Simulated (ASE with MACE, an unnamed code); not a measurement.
# Site preference of a vacancy of Ta in Σ17 (530)[001] symmetric tilt boundary in Ta with 14 % W, 10 of 10 solute atoms at the boundaries (72 atoms)

At which site of Σ17 (530)[001] symmetric tilt boundary in Ta with 14 % W, 10 of 10 solute atoms at the boundaries (72 atoms) does a vacancy of Ta cost least, and what about the site decides it?

Program: the unnamed code. Level of theory: Kohn-Sham DFT, PBE, PAW (set soft_2), plane waves. Results are calculated unless marked as measured.

## (1) The structure

The cell holds 72 atoms: 62 Ta and 10 W. Cell: a = 6.603 Å, b = 9.766 Å, c = 21.009 Å, α = 90.0°, β = 90.0°, γ = 99.7°. It derives from Ta and W. Two grains of Ta, mirror images, two boundaries a cell, the joint chosen and relaxed with the MACE-MP-0b2 potential; the cell scaled by Vegard's rule for 10 W among 72 atoms, 10 of them put at random on the 24 sites nearest the other grain and the rest on the 24 sites farthest from it; atoms relaxed with that potential at fixed cell. Lattice constants are starting values near those of PBE. Regions: lower grain, 36 atoms (32 Ta and 4 W); upper grain, 36 atoms (6 W and 30 Ta).

Limits known from the start: No spin–orbit coupling is included, so levels derived from the heavy atoms are approximate.

## (2) Single point at the start

A single point comes first, to see the forces before anything moves.

Contents of input.yaml:

```yaml
crystal:
  lattice:
    - [6.60282, 0.0, 0.0]
    - [-1.6507, 9.62518, 0.0]
    - [0.0, 0.0, 21.00894]
  atoms:
    - { symbol: Ta, position: [0.15354, 0.76678, 0.00339] }
    - { symbol: Ta, position: [0.32349, 0.51551, 0.00463] }
    - { symbol: W, position: [0.10958, 0.28489, 0.05977] }
    - { symbol: Ta, position: [0.28726, 0.05357, 0.07082] }
    - { symbol: Ta, position: [0.44754, 0.82289, 0.1103] }
    - { symbol: Ta, position: [0.13705, 0.58586, 0.12584] }
    - { symbol: Ta, position: [0.34758, 0.35729, 0.16184] }
    - { symbol: Ta, position: [0.03382, 0.11914, 0.18652] }
    - { symbol: Ta, position: [0.22229, 0.88688, 0.21509] }
    - { symbol: Ta, position: [0.4125, 0.64815, 0.23797] }
    - { symbol: Ta, position: [0.09772, 0.4188, 0.27107] }
    - { symbol: Ta, position: [0.2956, 0.18365, 0.29222] }
    - { symbol: Ta, position: [0.49452, 0.94636, 0.32608] }
    - { symbol: Ta, position: [0.18348, 0.70451, 0.34226] }
    - { symbol: Ta, position: [0.34404, 0.47141, 0.3863] }
    - { symbol: Ta, position: [0.02992, 0.23788, 0.39625] }
    - { symbol: W, position: [0.2735, 0.98519, 0.43793] }
    - { symbol: Ta, position: [0.45708, 0.74722, 0.45057] }
    - { symbol: W, position: [0.40548, 0.26483, 0.9491] }
    - { symbol: Ta, position: [0.59497, 0.02825, 0.94274] }
    - { symbol: W, position: [0.34144, 0.80129, 0.89203] }
    - { symbol: Ta, position: [0.52468, 0.56671, 0.8812] }
    - { symbol: Ta, position: [0.69477, 0.32867, 0.84856] }
    - { symbol: Ta, position: [0.39207, 0.09089, 0.82333] }
    - { symbol: Ta, position: [0.59373, 0.85966, 0.79033] }
    - { symbol: Ta, position: [0.28428, 0.61645, 0.76627] }
    - { symbol: Ta, position: [0.47458, 0.3855, 0.7382] }
    - { symbol: Ta, position: [0.66623, 0.1492, 0.71383] }
    - { symbol: Ta, position: [0.3549, 0.91618, 0.68249] }
    - { symbol: Ta, position: [0.54632, 0.67773, 0.65993] }
    - { symbol: Ta, position: [0.75985, 0.44378, 0.62495] }
    - { symbol: Ta, position: [0.44064, 0.20533, 0.60943] }
    - { symbol: Ta, position: [0.58747, 0.97171, 0.56358] }
    - { symbol: W, position: [0.28302, 0.72152, 0.56101] }
    - { symbol: W, position: [0.52531, 0.481, 0.51002] }
    - { symbol: W, position: [0.74644, 0.26969, 0.50646] }
    - { symbol: Ta, position: [0.65073, 0.7729, 0.00492] }
    - { symbol: Ta, position: [0.81936, 0.5219, 0.00338] }
    - { symbol: W, position: [0.57957, 0.29506, 0.0589] }
    - { symbol: Ta, position: [0.77686, 0.061, 0.07213] }
    - { symbol: Ta, position: [0.95067, 0.82765, 0.10901] }
    - { symbol: Ta, position: [0.63975, 0.58805, 0.12612] }
    - { symbol: Ta, position: [0.84647, 0.35606, 0.15847] }
    - { symbol: Ta, position: [0.53382, 0.11866, 0.18647] }
    - { symbol: Ta, position: [0.72572, 0.88799, 0.21562] }
    - { symbol: Ta, position: [0.91073, 0.64921, 0.23862] }
    - { symbol: Ta, position: [0.60308, 0.41908, 0.27154] }
    - { symbol: Ta, position: [0.78998, 0.1808, 0.29355] }
    - { symbol: Ta, position: [0.0031, 0.95141, 0.3292] }
    - { symbol: Ta, position: [0.68261, 0.71247, 0.34522] }
    - { symbol: Ta, position: [0.83015, 0.48239, 0.39103] }
    - { symbol: Ta, position: [0.53395, 0.22624, 0.39894] }
    - { symbol: Ta, position: [0.79531, 0.99708, 0.44674] }
    - { symbol: W, position: [0.98416, 0.75677, 0.44595] }
    - { symbol: Ta, position: [0.90916, 0.27579, 0.95182] }
    - { symbol: Ta, position: [0.08662, 0.03084, 0.94779] }
    - { symbol: Ta, position: [0.84355, 0.79848, 0.89495] }
    - { symbol: Ta, position: [0.03026, 0.55984, 0.88107] }
    - { symbol: Ta, position: [0.19977, 0.32891, 0.84634] }
    - { symbol: Ta, position: [0.89032, 0.09133, 0.8258] }
    - { symbol: Ta, position: [0.09543, 0.85756, 0.79222] }
    - { symbol: Ta, position: [0.78039, 0.61866, 0.76935] }
    - { symbol: Ta, position: [0.97311, 0.38598, 0.73855] }
    - { symbol: Ta, position: [0.16324, 0.14762, 0.71432] }
    - { symbol: Ta, position: [0.85252, 0.91553, 0.68135] }
    - { symbol: Ta, position: [0.03871, 0.67806, 0.66334] }
    - { symbol: Ta, position: [0.24985, 0.44171, 0.62351] }
    - { symbol: Ta, position: [0.93567, 0.19269, 0.60892] }
    - { symbol: Ta, position: [0.1018, 0.95879, 0.56853] }
    - { symbol: Ta, position: [0.78842, 0.71925, 0.55279] }
    - { symbol: W, position: [0.07605, 0.50128, 0.49902] }
    - { symbol: Ta, position: [0.22715, 0.23746, 0.50438] }
kpoints:
  mp_grid: { grid: [2, 2, 1] }
hamiltonian:
  xc: pbe
scf:
  occupations: { method: fermi_dirac, width: 0.1 }
output:
  forces: true
```

Run with:

```console
$ dft run input.yaml --threads 6 --pin off --max-ram 102400MiB --backend cuda --events-out ev --progress --plain --runs-dir out
```

Numbers of over 12 decimals in the logs are rounded to 6 here.

The log of the run:

```text
Engine: dft, x86_64-unknown-linux-gnu
Pseudopotentials: kind: paw
Pseudopotential: Ta, paw, valence charge 13, recommended cutoff 420 eV (normal), Ta.paw
Pseudopotential: W, paw, valence charge 14, recommended cutoff 420 eV (normal), W.paw
[... 5 lines on functional and potentials left out ...]
device memory: the entry about to start is reckoned to put 17.8 GiB on a device that reports 70.0 GiB free
GPU FFT provider: cuFFT
GPU libraries: cuBLAS 13.8.2, cuFFT 12.4.0, cuSOLVER 12.3.4
Crystal: 72 atoms, lattice volume = 1335.188 Å³
Basis set: ecut = 420 eV, 26013 PW (Γ), exchange–correlation on 90×144×288 points (8 copies of the dense FFT grid, shifted against one another)
Bands: 568, of which v1, the nominal top of the filled ones, is band 473 counted from 1 (472 counted from 0)
Symmetry: 1 space group operations
Space group: P1 (ITA 1), of the structure as read, at distance tolerance 1.1e-4 Å
k-points: 4
[... 5 lines on functional and potentials left out ...]
Initial density: superposition of atomic densities (neutral atoms: chi_scale 0, normalization atom), corrected by the library's trained network
Initial wavefunctions: pseudopotential atomic-orbital guess
GPU buffer pool allocated for 466560 grid points (all kernels)
GPU transforms: local potential and band sums: pruned to the plane-wave sphere, on 45×72×144
Functional: x = pbe(κ = 0.804, μ = 0.219515), c = pbe(β = 0.066725)
SCF iter   1: F=—  HF=-719637.955312 eV  |F-HF|=—  |Δ(HF+E_count)|=         —  Δρ=7.55e-3  dr2=1.55e1  ethr=1.77e-3  ⟨swp⟩=7.5  Hψ=9750  notcnv=0  defer=10
preconditioner: auto → Kerker (q_TF=auto, 2.576 Å⁻¹)  [metal: Δε(μ)=0.011 eV  Ē_g=4.032 eV  σ=0.100 eV  W_gap=0.03  n_scr=376 (ndim 8)  ℏωp=19.5 eV  f_vac=0.000  D(μ)=73.00/eV (n_scr^D=714)]
SCF iter   2: F=—  HF=-719637.680518 eV  |F-HF|=—  |Δ(HF+E_count)|=   2.75e-1  Δρ=4.02e-3  dr2=4.45e0  ethr=1.64e-3  ⟨swp⟩=1.5  Hψ=2627  notcnv=0  defer=4
SCF iter   3: F=—  HF=-719637.575075 eV  |F-HF|=—  |Δ(HF+E_count)|=   1.05e-1  Δρ=6.67e-4  dr2=8.35e-3  ethr=4.70e-4  ⟨swp⟩=1.0  Hψ=2258  notcnv=0  defer=6
SCF iter   4: F=—  HF=-719637.569388 eV  |F-HF|=—  |Δ(HF+E_count)|=   5.69e-3  Δρ=1.35e-4  dr2=5.33e-4  ethr=8.83e-7  ⟨swp⟩=2.0  Hψ=3062  notcnv=0  defer=6
SCF iter   5: F=—  HF=-719637.569322 eV  |F-HF|=—  |Δ(HF+E_count)|=   6.63e-5  Δρ=3.13e-5  dr2=2.03e-5  ethr=5.63e-8  ⟨swp⟩=2.0  Hψ=3034  notcnv=0  defer=6
SCF iter   6: F=—  HF=-719637.577130 eV  |F-HF|=—  |Δ(HF+E_count)|=   7.81e-3  Δρ=7.30e-6  dr2=9.73e-7  ethr=2.14e-9  ⟨swp⟩=2.0  Hψ=3866  notcnv=0  defer=6
SCF iter   7: F=-719637.577130 eV  HF=-719637.577130 eV  |F-HF|=2.74e-8  |Δ(HF+E_count)|=   9.87e-8  Δρ=1.49e-6  dr2=5.12e-8  ethr=1.06e-11  ⟨swp⟩=4.0  Hψ=6937  notcnv=0
SCF 1 converged in 7 iterations: F = -719637.577130 eV  dr2 = 5.12e-8
  greatest PAW one-centre occupation: 1.000 electrons in one spin orbital (limit 2), on the W atom at site 34 (counted from 0), in its partial waves of l = 0
SCF converged after 7 iterations
Free energy (F): -719637.577130 eV
Harris-Foulkes:  -719637.577130 eV  (|F-HF|=2.74e-8)
Internal energy: -719635.099491 eV  (E = F + TS)
E sigma→0 (E₀):  -719636.338310 eV
Entropy (-TS):   -2.477639 eV (-34.412 meV/atom)
Fermi energy:    18.225900 eV
--- Per-component energies (eV) ---
  E_band       = -8232.744026
  E_kinetic    = 27115.450393
  E_local      = -43121.090682  (includes V_loc(G=0)·N_el)
  E_nonlocal   = 928.449804
  E_hartree    = 15044.066132
  E_xc         = -16181.482137
  E_vxc        = -14996.290014  (∫ρ·V_xc dr)
  E_paw        = -606211.497431  (= ΣΔE_a)
  E_vpaw       = -8247.403026  (= ΣTr[D̂ρ^β])
  E_aug_tail   = 0.008657  (compensation charges beyond the density's cutoff)
  E_ewald      = -97209.004228
  E_smearing   = -2.477639  (= −TS)
  E_closure    = -0.000000  (closes the sum)
  Σ components = -719637.577130   (vs F -719637.577130, Δ=0.00e0)
--- Forces (eV/Å), atoms counted from 1 ---
  atom   1  Ta    -0.05684967     0.40468467    -0.51385342
  atom   2  Ta     0.06221888    -0.10422243     0.02271023
  atom   3  W     -0.83874188     0.19770938    -0.21319921
  atom   4  Ta     0.01319780     0.40763241     0.32438001
  atom   5  Ta     0.04047653     0.09437053    -0.42801002
  atom   6  Ta     0.06414400     0.04181468     0.07731322
  atom   7  Ta    -0.47531442    -0.10748799    -0.32810198
  atom   8  Ta     0.08332002     0.16375483    -0.25679651
  atom   9  Ta     0.09360180    -0.08134346     0.05951294
  atom  10  Ta     0.06096509     0.06447933    -0.05342386
  atom  11  Ta    -0.06236116    -0.22201726    -0.23341156
  atom  12  Ta    -0.08531377    -0.25667033     0.27676089
  atom  13  Ta    -0.10909949    -0.03813158     0.10047057
  atom  14  Ta    -0.25756499     0.16932479     0.85919546
[...]
atom  71  W     -1.01396217    -0.42405153     0.39820192
  atom  72  Ta     0.30172066     0.18635428    -0.14376743
  max |Σ_I F_I| component: 5.42e-5 eV/Å
```

Run time: 3.9 s. Hardware: 1 × NVIDIA H100 80GB HBM3 with 6 threads of AMD EPYC 7R13 (Zen 3), shared host; peak memory 1.4 GiB.

That memory is the host's; the program planned 17.8 GiB on the GPU.

The r.m.s. force at the start is 0.31 eV/Å.

## (3) Relaxation

The atoms are relaxed in the fixed cell, aiming at the force tolerance of the input.

Contents of input.yaml:

```yaml
crystal:
  lattice:
    - [6.60282, 0.0, 0.0]
    - [-1.6507, 9.62518, 0.0]
    - [0.0, 0.0, 21.00894]
  atoms:
    [... the 72 atom lines of step 2 ...]
kpoints:
  mp_grid: { grid: [2, 2, 1] }
hamiltonian:
  xc: pbe
scf:
  occupations: { method: fermi_dirac, width: 0.1 }
output:
  forces: true
relax:
  f_tol: 0.05
  max_steps: 150
```

The log of the run:

```text
[...]
GPU FFT provider: cuFFT
GPU libraries: cuBLAS 13.8.2, cuFFT 12.4.0, cuSOLVER 12.3.4
Crystal: 72 atoms, lattice volume = 1335.188 Å³
Basis set: ecut = 420 eV, 26013 PW (Γ), exchange–correlation on 90×144×288 points (8 copies of the dense FFT grid, shifted against one another)
Bands: 568, of which v1, the nominal top of the filled ones, is band 473 counted from 1 (472 counted from 0)
Symmetry: 1 space group operations
[...]
k-points: 4
[...]
GPU buffer pool allocated for 466560 grid points (all kernels)
[...]
SCF iter   1: F=—  HF=-719637.955307 eV  |F-HF|=—  |Δ(HF+E_count)|=         —  Δρ=7.55e-3  dr2=1.55e1  ethr=1.77e-3  ⟨swp⟩=7.5  Hψ=9750  notcnv=0  defer=10
[...]
SCF iter   5: F=-719637.577122 eV  HF=-719637.577132 eV  |F-HF|=1.06e-5  |Δ(HF+E_count)|=   6.68e-5  Δρ=3.12e-5  dr2=2.02e-5  ethr=5.62e-8  ⟨swp⟩=2.0  Hψ=3034  notcnv=0  defer=6
SCF iter   6: F=-719637.577129 eV  HF=-719637.577130 eV  |F-HF|=4.23e-7  |Δ(HF+E_count)|=   2.71e-6  Δρ=7.27e-6  dr2=9.72e-7  ethr=2.13e-9  ⟨swp⟩=2.0  Hψ=6148  notcnv=0
SCF 1 converged in 6 iterations: F = -719637.577129 eV  dr2 = 9.72e-7
[...]
relax step   1: F+E_penalty+E_count = -719637.57712931 eV  Δ(F+E_penalty+E_count) = +0.000e0 eV  max|allowed force component| = 1.081e0 eV/Å  Δτ_max = 0.0000 Å  (6 SCF iters, dr2 threshold 6.25e-5 eV, accepted)
[... from here on, the SCF cycles and remarks between the steps are left out ...]
relax step   2: F+E_penalty+E_count = -719638.60508668 eV  Δ(F+E_penalty+E_count) = -1.028e0 eV  max|allowed force component| = 8.722e-1 eV/Å  Δτ_max = 0.1949 Å  (6 SCF iters, dr2 threshold 7.30e-5 eV, accepted)
relax step   3: F+E_penalty+E_count = -719639.06752991 eV  Δ(F+E_penalty+E_count) = -4.624e-1 eV  max|allowed force component| = 3.123e-1 eV/Å  Δτ_max = 0.2000 Å  (6 SCF iters, dr2 threshold 4.75e-5 eV, accepted)
relax step   4: F+E_penalty+E_count = -719639.15388558 eV  Δ(F+E_penalty+E_count) = -8.636e-2 eV  max|allowed force component| = 8.126e-1 eV/Å  Δτ_max = 0.2000 Å  (6 SCF iters, dr2 threshold 1.25e-5 eV, accepted)
relax step   5: F+E_penalty+E_count = -719639.30516349 eV  Δ(F+E_penalty+E_count) = -1.513e-1 eV  max|allowed force component| = 2.998e-1 eV/Å  Δτ_max = 0.2000 Å  (6 SCF iters, dr2 threshold 8.47e-5 eV, accepted)
relax step   6: F+E_penalty+E_count = -719639.51455356 eV  Δ(F+E_penalty+E_count) = -2.094e-1 eV  max|allowed force component| = 1.687e-1 eV/Å  Δτ_max = 0.2000 Å  (6 SCF iters, dr2 threshold 1.22e-5 eV, accepted)
relax step   7: F+E_penalty+E_count = -719639.55711706 eV  Δ(F+E_penalty+E_count) = -4.256e-2 eV  max|allowed force component| = 3.689e-1 eV/Å  Δτ_max = 0.1904 Å  (6 SCF iters, dr2 threshold 3.87e-6 eV, accepted)
relax step   8: F+E_penalty+E_count = -719639.65749374 eV  Δ(F+E_penalty+E_count) = -1.004e-1 eV  max|allowed force component| = 1.307e-1 eV/Å  Δτ_max = 0.2000 Å  (6 SCF iters, dr2 threshold 4.31e-5 eV, accepted)
relax step   9: F+E_penalty+E_count = -719639.67974973 eV  Δ(F+E_penalty+E_count) = -2.226e-2 eV  max|allowed force component| = 2.252e-1 eV/Å  Δτ_max = 0.1166 Å  (7 SCF iters, accepted)
relax step  10: F+E_penalty+E_count = -719639.72125278 eV  Δ(F+E_penalty+E_count) = -4.150e-2 eV  max|allowed force component| = 2.781e-1 eV/Å  Δτ_max = 0.0716 Å  (6 SCF iters, dr2 threshold 6.36e-6 eV, accepted)
relax step  11: F+E_penalty+E_count = -719639.77966079 eV  Δ(F+E_penalty+E_count) = -5.841e-2 eV  max|allowed force component| = 2.076e-1 eV/Å  Δτ_max = 0.0625 Å  (6 SCF iters, dr2 threshold 7.74e-5 eV, accepted)
relax step  12: F+E_penalty+E_count = -719639.80812689 eV  Δ(F+E_penalty+E_count) = -2.847e-2 eV  max|allowed force component| = 3.460e-1 eV/Å  Δτ_max = 0.1952 Å  (6 SCF iters, dr2 threshold 2.40e-5 eV, accepted)
relax step  13: F+E_penalty+E_count = -719639.88000909 eV  Δ(F+E_penalty+E_count) = -7.188e-2 eV  max|allowed force component| = 2.364e-1 eV/Å  Δτ_max = 0.1149 Å  (6 SCF iters, dr2 threshold 6.67e-5 eV, accepted)
relax step  14: F+E_penalty+E_count = -719640.05067845 eV  Δ(F+E_penalty+E_count) = -1.707e-1 eV  max|allowed force component| = 1.685e-1 eV/Å  Δτ_max = 0.2000 Å  (6 SCF iters, dr2 threshold 2.61e-5 eV, accepted)
relax step  15: F+E_penalty+E_count = -719640.13281972 eV  Δ(F+E_penalty+E_count) = -8.214e-2 eV  max|allowed force component| = 3.188e-1 eV/Å  Δτ_max = 0.1945 Å  (6 SCF iters, dr2 threshold 1.33e-5 eV, accepted)
relax step  16: F+E_penalty+E_count = -719640.24067163 eV  Δ(F+E_penalty+E_count) = -1.079e-1 eV  max|allowed force component| = 1.070e-1 eV/Å  Δτ_max = 0.1836 Å  (6 SCF iters, dr2 threshold 5.16e-5 eV, accepted)
relax step  17: F+E_penalty+E_count = -719640.25880282 eV  Δ(F+E_penalty+E_count) = -1.813e-2 eV  max|allowed force component| = 6.670e-2 eV/Å  Δτ_max = 0.0582 Å  (7 SCF iters, accepted)
relax step  18: F+E_penalty+E_count = -719640.26580640 eV  Δ(F+E_penalty+E_count) = -7.004e-3 eV  max|allowed force component| = 6.532e-2 eV/Å  Δτ_max = 0.0396 Å  (7 SCF iters, accepted)
relax step  19: F+E_penalty+E_count = -719640.26918237 eV  Δ(F+E_penalty+E_count) = -3.376e-3 eV  max|allowed force component| = 5.082e-2 eV/Å  Δτ_max = 0.0223 Å  (6 SCF iters, accepted)
relax step  20: F+E_penalty+E_count = -719640.27336441 eV  Δ(F+E_penalty+E_count) = -4.182e-3 eV  max|allowed force component| = 3.017e-2 eV/Å  Δτ_max = 0.0234 Å  (6 SCF iters, accepted)
SCF converged after 6 iterations
Free energy (F): -719640.273364 eV
[...]
Internal energy: -719637.890922 eV  (E = F + TS)
E sigma→0 (E₀):  -719639.082143 eV
Entropy (-TS):   -2.382443 eV (-33.089 meV/atom)
Fermi energy:    18.206407 eV
[...]
Σ components = -719640.273364   (vs F -719640.273364, Δ=0.00e0)
--- Forces (eV/Å), atoms counted from 1 ---
  atom   1  Ta     0.01118966    -0.00507054    -0.00263070
  atom   2  Ta     0.00799458     0.01373723    -0.00017440
  atom   3  W     -0.00397597    -0.00540324    -0.01405148
  atom   4  Ta     0.01617078     0.00738702    -0.00843221
[...]
atom  72  Ta    -0.01033178    -0.01024894     0.00443013
  max |Σ_I F_I| component: 2.92e-5 eV/Å
--- Relaxed structure (20 steps of the walk, 20 accepted, 0 SCFs on fresh bases) ---
  F+E_penalty+E_count = -719640.27336441 eV   max|allowed force component| = 3.017e-2 eV/Å
  atoms:
    - { symbol: Ta, position: [0.214651, 0.857900, -0.00710591] }
    - { symbol: Ta, position: [0.398491, 0.615450, 0.019162] }
    - { symbol: W, position: [0.095427, 0.386480, 0.045714] }
    - { symbol: Ta, position: [0.289639, 0.153065, 0.070732] }
[...]
- { symbol: Ta, position: [0.172922, 0.173562, 0.493386] }
```

It took 42 s on 1 × NVIDIA H100 80GB HBM3 with 6 threads; peak memory 1.4 GiB.

That memory is the host's; the program planned 17.8 GiB on the GPU.

The relaxation converged after 20 steps, 2.70 eV below its start, with a largest force component of 0.030 eV/Å.

[end of part 1 of 3]

[Logs are printed without paths, hosts, clocks, repeated set-up lines and the standing remarks that a program may print on its own settings, such as how far it seeks lower states.]

[Hosts, paths, dates, database ids (printed as entryN), source tags and the programs' standing remarks are cut or masked in the printed files.]
